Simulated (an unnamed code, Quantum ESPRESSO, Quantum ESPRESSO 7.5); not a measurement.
# Nb2CS2 MXene, 1 layer: biaxial strain by an ASE script

How do the band edges of Nb2CS2 MXene, 1 layer move against the vacuum when the sheet is stretched?

Calculated with Quantum ESPRESSO 7.5; plane-wave DFT, PBE, GBRV ultrasoft pseudopotentials (geometry by the unnamed code with PAW datasets; geometry under PBE).

**1. The structure**

The cell holds 5 atoms: 2 S, 2 Nb and 1 C. Cell: a = 3.151 Å, b = 3.151 Å, c = 20.992 Å, α = 90.0°, β = 90.0°, γ = 120.0°. It derives from Nb2CS2. Vacuum lies along c.

**2. Relaxation with the unnamed code**

A relaxation in the unnamed code fixes the structure of this slab for the runs on it.

The input, input.yaml:

```yaml
crystal:
  lattice:
    - [3.150576, 0.0, 0.0]
    - [-1.575288, 2.7284788526, 0.0]
    - [0.0, 0.0, 20.9916718374]
  atoms:
    - { symbol: S, position: [0.3333333333, 0.6666666667, 0.3572845488] }
    - { symbol: Nb, position: [0.6666666667, 0.3333333333, 0.4407796882] }
    - { symbol: C, position: [0.0, 0.0, 0.5] }
    - { symbol: Nb, position: [0.3333333333, 0.6666666667, 0.5592203118] }
    - { symbol: S, position: [0.6666666667, 0.3333333333, 0.6427154512] }
kpoints:
  mp_grid: { grid: [12, 12, 1] }
hamiltonian:
  xc: pbe
scf:
  occupations: { method: fermi_dirac, width: 0.05 }
  convergence: { dr2_threshold: 1.0e-08 }
efield:
  axis: 3
  dipole_correction: true
  ramp_position: 0.97
  ramp_width: 0.04
relax:
  f_tol: 0.01
  cell: { fix: [c, alpha, beta] }
output:
  write_potential: true
  write_density: true
  volumetric_format: npy
```

The run is started by

```
$ dft run input.yaml --threads 2 --pin off --max-ram 4096MiB --backend cpu --events-out ev --progress --plain --runs-dir out
```

Numbers of over 12 decimals in the logs are rounded to 6 here.

The program printed:

```text
Warning: relax.cell: scf.convergence.dr2_threshold = 1e-8 eV is looser than the 5e-10 eV advised for a relaxation that steers and ends on the stress (1e-10 eV for each atom of the cell: 5). What an SCF threshold leaves in a stress goes as its square root, and in the free energy as the threshold itself, and one threshold admits the most on a small cell: [figures from the program's tests cut] Set scf.convergence.dr2_threshold to 5e-10 eV or tighter. The threshold is an SCF's pass mark: one that does not reach it within its budget of iterations ends unconverged, or closes short of it on a stop that the run arms, and scf.convergence.dr2_threshold's page says what that costs each kind of run
Engine: dft, aarch64-unknown-linux-gnu
Pseudopotentials: kind: paw
Pseudopotential: S, paw, valence charge 6, recommended cutoff 420 eV (normal), S.paw
Pseudopotential: Nb, paw, valence charge 13, recommended cutoff 420 eV (normal), Nb.paw
Pseudopotential: C, paw, valence charge 4, recommended cutoff 420 eV (normal), C.paw
Functional definition: PBE
  parameter kappa = 0.804
  parameter beta = 0.066725
  exchange = pbe_x(kappa = kappa, mu = beta*pi^2/3)
  correlation = pbe_c(beta = beta)
Crystal: 5 atoms, lattice volume = 180.450 Å³
Basis set: ecut = 420 eV, 3491 PW (Γ), exchange–correlation on 48×48×288 points (8 copies of the dense FFT grid, shifted against one another)
Bands: 26, of which v1, the nominal top of the filled ones, is band 21 counted from 1 (20 counted from 0)
Symmetry: 6 space group operations
k-points: 19 of 144 (time reversal used)
Non-local potential: S, projectors of the file, l = 0: 2, l = 1: 2, l = 2: 2
Non-local potential: Nb, projectors of the file, l = 0: 3, l = 1: 2, l = 2: 2, l = 3: 1
Non-local potential: C, projectors of the file, l = 0: 2, l = 1: 2, l = 2: 1
PAW form: soft (Blöchl's): semilocal exchange-correlation on the pseudo side does not see the compensation charge
PAW one-centre angular grid: S, 110 points (default); XC on 64 Gauss nodes
PAW one-centre angular grid: Nb, 590 points (default); XC on 64 Gauss nodes
PAW one-centre angular grid: C, 110 points (default); XC on 64 Gauss nodes
Initial density: superposition of atomic densities (neutral atoms: chi_scale 0, normalization atom), corrected by the library's trained network
Initial wavefunctions: pseudopotential atomic-orbital guess
Functional: x = pbe(κ = 0.804, μ = 0.219515), c = pbe(β = 0.066725)
SCF iter   1: F=—  HF=-11163.859440 eV  |F-HF|=—  |Δ(HF+E_count)|=         —  Δρ=2.44e-3  dr2=1.76e-2  ethr=1.77e-3  p=0.001 e·Å  D=9.12e-4 V/Å  ΔV_dip=-0.02 eV  dr2_dipole=3.17e-5  V_vac-E_F(+/−)=5.44/5.46 eV  ⟨swp⟩=8.8  Hψ=2938  notcnv=0
efield: sawtooth ramp at fractional position 0.9700 (set: `efield.ramp_position`, or a place that a band, a saddle search or an elastic batch's reference lends), width 0.0400; the density the first Hamiltonian is built on has a dipole p = 0.001 e·Å; the dipole correction subtracts the counter field D = 9.12e-4 V/Å, which shifts the + side's vacuum level by -0.02 eV against the − side's; the planar-averaged density in the ramp window peaks in size at 7.4e-5 e/Å³
preconditioner: auto → LDOS  [metal: Δε(μ)=0.017 eV  Ē_g=7.463 eV  σ=0.050 eV  W_gap=0.09  n_scr=14 (ndim 8)  ℏωp=14.1 eV  f_vac=0.554  D(μ)=2.04/eV (n_scr^D=8)  β→1.0]
SCF iter   2: F=—  HF=-11163.861335 eV  |F-HF|=—  |Δ(HF+E_count)|=   1.89e-3  Δρ=6.95e-4  dr2=1.78e-3  ethr=4.19e-5  p=0.000 e·Å  D=1.58e-5 V/Å  ΔV_dip=-0.00 eV  dr2_dipole=4.19e-8  V_vac-E_F(+/−)=5.48/5.48 eV  ⟨swp⟩=2.3  Hψ=1095  notcnv=0
SCF iter   3: F=—  HF=-11163.861173 eV  |F-HF|=—  |Δ(HF+E_count)|=   1.62e-4  Δρ=1.49e-4  dr2=7.90e-5  ethr=4.24e-6  p=0.000 e·Å  D=3.81e-5 V/Å  ΔV_dip=-0.00 eV  dr2_dipole=1.66e-7  V_vac-E_F(+/−)=5.47/5.47 eV  ⟨swp⟩=2.5  Hψ=800  notcnv=0
SCF iter   4: F=—  HF=-11163.861117 eV  |F-HF|=—  |Δ(HF+E_count)|=   5.57e-5  Δρ=3.65e-5  dr2=2.33e-6  ethr=1.88e-7  p=0.000 e·Å  D=2.99e-6 V/Å  ΔV_dip=-0.00 eV  dr2_dipole=3.64e-9  V_vac-E_F(+/−)=5.47/5.47 eV  ⟨swp⟩=2.6  Hψ=811  notcnv=0
SCF iter   5: F=—  HF=-11163.861096 eV  |F-HF|=—  |Δ(HF+E_count)|=   2.09e-5  Δρ=8.96e-6  dr2=1.80e-7  ethr=5.55e-9  p=0.000 e·Å  D=3.88e-6 V/Å  ΔV_dip=-0.00 eV  dr2_dipole=1.90e-10  V_vac-E_F(+/−)=5.47/5.47 eV  ⟨swp⟩=3.1  Hψ=1036  notcnv=0
SCF iter   6: F=—  HF=-11163.861096 eV  |F-HF|=—  |Δ(HF+E_count)|=   8.22e-8  Δρ=2.62e-6  dr2=1.63e-8  ethr=4.30e-10  p=0.000 e·Å  D=1.79e-7 V/Å  ΔV_dip=-0.00 eV  dr2_dipole=1.41e-11  V_vac-E_F(+/−)=5.47/5.47 eV  ⟨swp⟩=2.4  Hψ=923  notcnv=0
SCF iter   7: F=-11163.861096 eV  HF=-11163.861096 eV  |F-HF|=3.12e-9  |Δ(HF+E_count)|=   9.64e-9  Δρ=6.64e-7  dr2=5.35e-10  ethr=2.38e-11  p=0.000 e·Å  D=4.27e-7 V/Å  ΔV_dip=-0.00 eV  dr2_dipole=1.69e-13  V_vac-E_F(+/−)=5.47/5.47 eV  ⟨swp⟩=10.2  Hψ=3675  notcnv=0
SCF 1 converged in 7 iterations: F = -11163.861096 eV  dr2 = 5.35e-10
  greatest PAW one-centre occupation: 0.998 electrons in one spin orbital (limit 2), on the Nb atom at site 3 (counted from 0), in its partial waves of l = 0
relax step   1: F+E_penalty+E_count = -11163.86109623 eV  Δ(F+E_penalty+E_count) = +0.000e0 eV  max|allowed force component| = 7.841e-1 eV/Å  Δτ_max = 0.0000 Å  P = +1.895 GPa  Ω = 180.450 Å³  fix = [c, alpha, beta]  reactions: c -3.372 GPa  (7 SCF iters, accepted)
Crystal: 5 atoms, lattice volume = 196.663 Å³
Basis set: ecut = 420 eV, 3935 PW (Γ), exchange–correlation on 48×48×288 points (8 copies of the dense FFT grid, shifted against one another)
Initial density: handed on by an earlier stage of this run
Initial wavefunctions: those handed on with the density
iter 1 solved again at ethr=5.29e-4 eV; its pass at ethr=3.10e-3 eV (dr2=2.22e-1 eV) is discarded
SCF iter   1: F=—  HF=-11164.202165 eV  |F-HF|=—  |Δ(HF+E_count)|=         —  Δρ=9.66e-3  dr2=2.25e-1  ethr=5.29e-4  p=0.000 e·Å  D=6.33e-7 V/Å  ΔV_dip=-0.00 eV  dr2_dipole=9.40e-13  V_vac-E_F(+/−)=5.35/5.35 eV  ⟨swp⟩=1.9  Hψ=3586  notcnv=0
efield: sawtooth ramp at fractional position 0.9700 (set: `efield.ramp_position`, or a place that a band, a saddle search or an elastic batch's reference lends), width 0.0400; the density the first Hamiltonian is built on has a dipole p = 0.000 e·Å; the dipole correction subtracts the counter field D = 6.33e-7 V/Å, which shifts the + side's vacuum level by -0.00 eV against the − side's; the planar-averaged density in the ramp window peaks in size at 8.3e-7 e/Å³
[...]
SCF iter   4: F=—  HF=-11164.173189 eV  |F-HF|=—  |Δ(HF+E_count)|=   1.87e-4  Δρ=1.07e-4  dr2=3.56e-5  ethr=1.73e-6  p=0.000 e·Å  D=3.50e-6 V/Å  ΔV_dip=-0.00 eV  dr2_dipole=1.23e-9  V_vac-E_F(+/−)=5.56/5.56 eV  ⟨swp⟩=2.5  Hψ=868  notcnv=0
SCF iter   5: F=—  HF=-11164.173099 eV  |F-HF|=—  |Δ(HF+E_count)|=   9.01e-5  Δρ=2.23e-5  dr2=2.62e-6  ethr=8.48e-8  p=0.000 e·Å  D=1.66e-6 V/Å  ΔV_dip=-0.00 eV  dr2_dipole=1.74e-10  V_vac-E_F(+/−)=5.56/5.56 eV  ⟨swp⟩=2.1  Hψ=868  notcnv=0
SCF iter   6: F=—  HF=-11164.173078 eV  |F-HF|=—  |Δ(HF+E_count)|=   2.04e-5  Δρ=5.41e-6  dr2=4.08e-8  ethr=6.24e-9  p=0.000 e·Å  D=1.18e-6 V/Å  ΔV_dip=-0.00 eV  dr2_dipole=8.82e-11  V_vac-E_F(+/−)=5.56/5.56 eV  ⟨swp⟩=2.2  Hψ=765  notcnv=0
SCF iter   7: F=-11164.173078 eV  HF=-11164.173078 eV  |F-HF|=2.48e-9  |Δ(HF+E_count)|=   1.96e-7  Δρ=1.25e-6  dr2=1.91e-9  ethr=2.38e-11  p=0.000 e·Å  D=6.64e-7 V/Å  ΔV_dip=-0.00 eV  dr2_dipole=8.19e-12  V_vac-E_F(+/−)=5.56/5.56 eV  ⟨swp⟩=10.8  Hψ=3873  notcnv=0
SCF 3 converged in 7 iterations: F = -11164.173078 eV  dr2 = 1.91e-9
relax step   3: F+E_penalty+E_count = -11164.17307846 eV  Δ(F+E_penalty+E_count) = -1.183e-2 eV  max|allowed force component| = 7.475e-2 eV/Å  Δτ_max = 0.0364 Å  P = -0.378 GPa  Ω = 196.295 Å³  energy of the carried Pulay correction = -3.300e-3 eV  fix = [c, alpha, beta]  reactions: c -0.502 GPa  (7 SCF iters, accepted)
[...]
relax step   4: F+E_penalty+E_count = -11164.17459178 eV  Δ(F+E_penalty+E_count) = -1.513e-3 eV  max|allowed force component| = 8.916e-3 eV/Å  Δτ_max = 0.0081 Å  P = -0.037 GPa  Ω = 195.937 Å³  energy of the carried Pulay correction = -3.229e-3 eV  fix = [c, alpha, beta]  reactions: c -0.043 GPa  (6 SCF iters, accepted)
Initial wavefunctions: pseudopotential atomic-orbital guess (no wavefunctions were taken with the density)
iter 1 solved again at ethr=3.13e-8 eV; its pass at ethr=3.10e-3 eV (dr2=1.32e-5 eV) is discarded
SCF iter   1: F=—  HF=-11164.179204 eV  |F-HF|=—  |Δ(HF+E_count)|=         —  Δρ=1.56e-4  dr2=9.44e-6  ethr=3.13e-8  p=0.000 e·Å  D=4.04e-7 V/Å  ΔV_dip=-0.00 eV  dr2_dipole=3.36e-13  V_vac-E_F(+/−)=5.57/5.57 eV  ⟨swp⟩=5.0  Hψ=4776  notcnv=0
efield: sawtooth ramp at fractional position 0.9700 (set: `efield.ramp_position`, or a place that a band, a saddle search or an elastic batch's reference lends), width 0.0400; the density the first Hamiltonian is built on has a dipole p = 0.000 e·Å; the dipole correction subtracts the counter field D = 4.04e-7 V/Å, which shifts the + side's vacuum level by -0.00 eV against the − side's; the planar-averaged density in the ramp window peaks in size at 6.8e-7 e/Å³
preconditioner: auto → LDOS  [metal: Δε(μ)=0.108 eV  Ē_g=7.317 eV  σ=0.050 eV  W_gap=0.46  n_scr=14 (ndim 8)  ℏωp=13.5 eV  f_vac=0.574  D(μ)=2.39/eV (n_scr^D=8)  β→1.0]
SCF iter   2: F=—  HF=-11164.179202 eV  |F-HF|=—  |Δ(HF+E_count)|=   2.30e-6  Δρ=3.02e-5  dr2=1.66e-6  ethr=2.25e-8  p=-0.000 e·Å  D=-9.16e-7 V/Å  ΔV_dip=0.00 eV  dr2_dipole=1.38e-10  V_vac-E_F(+/−)=5.57/5.57 eV  ⟨swp⟩=2.5  Hψ=874  notcnv=0
SCF iter   3: F=—  HF=-11164.179202 eV  |F-HF|=—  |Δ(HF+E_count)|=   1.70e-7  Δρ=5.30e-6  dr2=5.18e-8  ethr=3.95e-9  p=-0.000 e·Å  D=-8.40e-8 V/Å  ΔV_dip=0.00 eV  dr2_dipole=3.94e-11  V_vac-E_F(+/−)=5.57/5.57 eV  ⟨swp⟩=2.1  Hψ=719  notcnv=0
SCF iter   4: F=-11164.179202 eV  HF=-11164.179202 eV  |F-HF|=1.00e-8  |Δ(HF+E_count)|=   2.18e-7  Δρ=5.93e-7  dr2=4.70e-10  ethr=2.38e-11  p=0.000 e·Å  D=1.48e-7 V/Å  ΔV_dip=-0.00 eV  dr2_dipole=9.04e-12  V_vac-E_F(+/−)=5.57/5.57 eV  ⟨swp⟩=13.3  Hψ=4176  notcnv=0
SCF 5 converged in 4 iterations: F = -11164.179202 eV  dr2 = 4.70e-10
relax step   5: F+E_penalty+E_count = -11164.17920219 eV  Δ(F+E_penalty+E_count) = -4.610e-3 eV  max|allowed force component| = 8.987e-3 eV/Å  Δτ_max = 0.0000 Å  P = -0.013 GPa  Ω = 195.937 Å³  fix = [c, alpha, beta]  reactions: c -0.033 GPa  stress off target by 2.55e-3 GPa on what of the cell is left free  SCF on the basis re-selected at this cell (its energy is not comparable with the rows above)  (4 SCF iters)
basis re-selected at this cell: Δ(F+E_penalty+E_count) = -4.610e-3 eV, ΔP = +0.024 GPa vs the last step (what re-selecting the basis moved, of the pressure what is left beyond the Pulay correction that the steps carried, after the strain that the cell walked since its last selection, with what the two solves' SCF thresholds leave and, on support functions, any second-order correction that the steps lacked; it is no m [...]
WARN: The input density's exchange-correlation potential varies sharply where the density is thin. Do not read a vacuum level from v_tot or v_xc, or from such a field of the output density. On a cell that repeats whose density bears no net charge and no dipole along the vacuum's axis use v_es (v_loc + v_h of the components); under efield.dipole_correction with no amplitude use v_es + v_field, which holds any external [...]
SCF converged after 4 iterations
Free energy (F): -11164.179202 eV
Harris-Foulkes:  -11164.179202 eV  (|F-HF|=1.00e-8)
Internal energy: -11164.161252 eV  (E = F + TS)
E sigma→0 (E₀):  -11164.170227 eV
Entropy (-TS):   -0.017950 eV (-3.590 meV/atom)
Fermi energy:    1.723464 eV
Dipole field:    D = 0.000004 V/Å  (p = 0.000005 e·Å, saw-weighted, corrected)
Work function:   Φ+ = 5.5668 eV   Φ− = 5.5669 eV
Levels:          The Fermi level and band energies are counted from a zero that moves with the ramp; work functions are not
--- Per-component energies (eV) ---
  E_band       = -671.353099
  E_kinetic    = 1090.080018
  E_local      = -30770.518040  (includes V_loc(G=0)·N_el)
  E_nonlocal   = 318.705081
  E_hartree    = 14790.671384
  E_xc         = -594.793835
  E_vxc        = -662.257557  (∫ρ·V_xc dr)
  E_paw        = -7444.460675  (= ΣΔE_a)
  E_vpaw       = -228.707941  (= ΣTr[D̂ρ^β])
  E_aug_tail   = 0.000026  (compensation charges beyond the density's cutoff)
  E_efield     = 0.000000  (sawtooth field / dipole correction)
  E_vefield    = -0.000037  (∫n·V_field dr)
  E_ewald      = 11446.154789
  E_smearing   = -0.017950  (= −TS)
  E_closure    = 0.000000  (closes the sum)
  Σ components = -11164.179202   (vs F -11164.179202, Δ=0.00e0)
--- Forces (eV/Å), atoms counted from 1 ---
  atom   1  S     -0.00000000     0.00000000     0.00898612
  atom   2  Nb     0.00000000    -0.00000000    -0.00446173
  atom   3  C      0.00000000    -0.00000000    -0.00000127
  atom   4  Nb     0.00000000     0.00000000     0.00445951
  atom   5  S      0.00000000    -0.00000000    -0.00898455
  max |Σ_I F_I| component: 1.94e-6 eV/Å
--- Stress (GPa, compression-positive) ---
       -0.002548       0.000000      -0.000000
        0.000000      -0.002548       0.000000
       -0.000000       0.000000      -0.032886
  P = ⅓ Tr σ = -0.0127 GPa (-0.127 kbar)
--- Band table (eV; the first three rows and the last of 19) ---
  k-point 0: bands = [... 17 lower, -0.2120, 0.9167, 0.9167, 1.5247, 1.6409, 1.6409, 3.1034, 3.1034, ... 1 higher]
  k-point 1: bands = [... 17 lower, 0.0275, 0.4208, 0.5632, 1.2133, 1.9041, 2.0508, 3.1148, 3.2629, ... 1 higher]
  k-point 2: bands = [... 17 lower, -0.3863, 0.1131, 0.2512, 0.7452, 2.1078, 2.4158, 3.2384, 3.7842, ... 1 higher]
  k-point 18: bands = [... 17 lower, -1.6672, -1.5056, -1.5056, 2.4616, 2.5543, 2.5543, 4.1903, 4.1903, ... 1 higher]
--- Relaxed structure (4 steps of the walk, 4 accepted, 1 SCFs on fresh bases) ---
  F+E_penalty+E_count = -11164.17920219 eV   max|allowed force component| = 8.987e-3 eV/Å   (the final SCF, on the basis selected at the relaxed cell)
  cell:  # Å, volume = 195.9368 Å³
    - [3.282987, 0.0, 0]
    - [-1.641494, 2.843150, 0]
    - [0, 0, 20.9916718374]
  atoms:
    - { symbol: S, position: [0.333333, 0.666667, 0.365213] }
    - { symbol: Nb, position: [0.666667, 0.333333, 0.443155] }
    - { symbol: C, position: [0, 0, 0.500000] }
    - { symbol: Nb, position: [0.333333, 0.666667, 0.556845] }
    - { symbol: S, position: [0.666667, 0.333333, 0.634787] }
```

Run time: 34 s. Hardware: 2 threads of Arm Neoverse N1, shared host; peak memory 0.45 GiB; 66 s of CPU time.

Step by step:

| step | energy less that of the first step (eV) | largest force component (eV/Å) | pressure (GPa) | volume (Å³) |
| --- | --- | --- | --- | --- |
| 1 | 0.0000 | 0.7841 | 1.89 | 180.45 |
| 2 | -0.3001 | 0.4743 | 0.50 | 196.66 |
| 3 | -0.3120 | 0.0747 | -0.38 | 196.29 |
| 4 | -0.3135 | 0.0089 | -0.04 | 195.94 |
| 5* | -0.3181 | 0.0090 | -0.01 | 195.94 |

Relaxation steps marked * repeat the geometry before them on a plane-wave basis chosen anew for their cell, so energy and pressure can jump there.

Forces are held to the 6 operations that the run works with; a distortion that breaks them can't arise in this run.

| cell as run | before | after | change |
| --- | --- | --- | --- |
| a (Å) | 3.151 | 3.283 | +4.2 % |
| b (Å) | 3.151 | 3.283 | +4.2 % |

The atoms that moved most (Å, along periodic axes as changes of fractional coordinates times the final cell, across vacuum about the mean position):

| atom | dx | dy | dz | length |
| --- | --- | --- | --- | --- |
| S5 | 0.000 | 0.000 | -0.166 | 0.166 |
| S1 | 0.000 | 0.000 | 0.166 | 0.166 |
| Nb2 | 0.000 | 0.000 | 0.050 | 0.050 |
| Nb4 | 0.000 | 0.000 | -0.050 | 0.050 |

The relaxed structure:

```xyz
5
Lattice="3.2830 0.0000 0.0000 -1.6415 2.8432 0.0000 0.0000 0.0000 20.9917" Properties=species:S:1:pos:R:3
S     0.0000    1.8954    7.6664
Nb    1.6415    0.9477    9.3026
C     0.0000    0.0000   10.4958
Nb    0.0000    1.8954   11.6891
S     1.6415    0.9477   13.3252
```

Numbers from this step:

```
free energy                     : -11164.1792 eV
energy at zero smearing         : -11164.1702 eV
smearing term TS                : 0.01795 eV
Fermi energy                    : 1.723 eV
symmetry operations             : 6
work function of the upper face : 5.567 eV
work function of the lower face : 5.567 eV
dipole along the normal         : 4.58e-6 e·Å
```

(Continued in part 2 of 2.)

[Logs are printed without paths, hosts, clocks, repeated set-up lines and the standing remarks that a program may print on its own settings, such as how far it seeks lower states.]

[Hosts, paths, dates, database ids (printed as entryN), source tags and the programs' standing remarks are cut or masked in the printed files.]

[Maps of the electrostatic potential energy from the unnamed code leave out the sawtooth potential of an applied field or a dipole correction, so their vacuum need not be flat; planar profiles and work functions include it.]
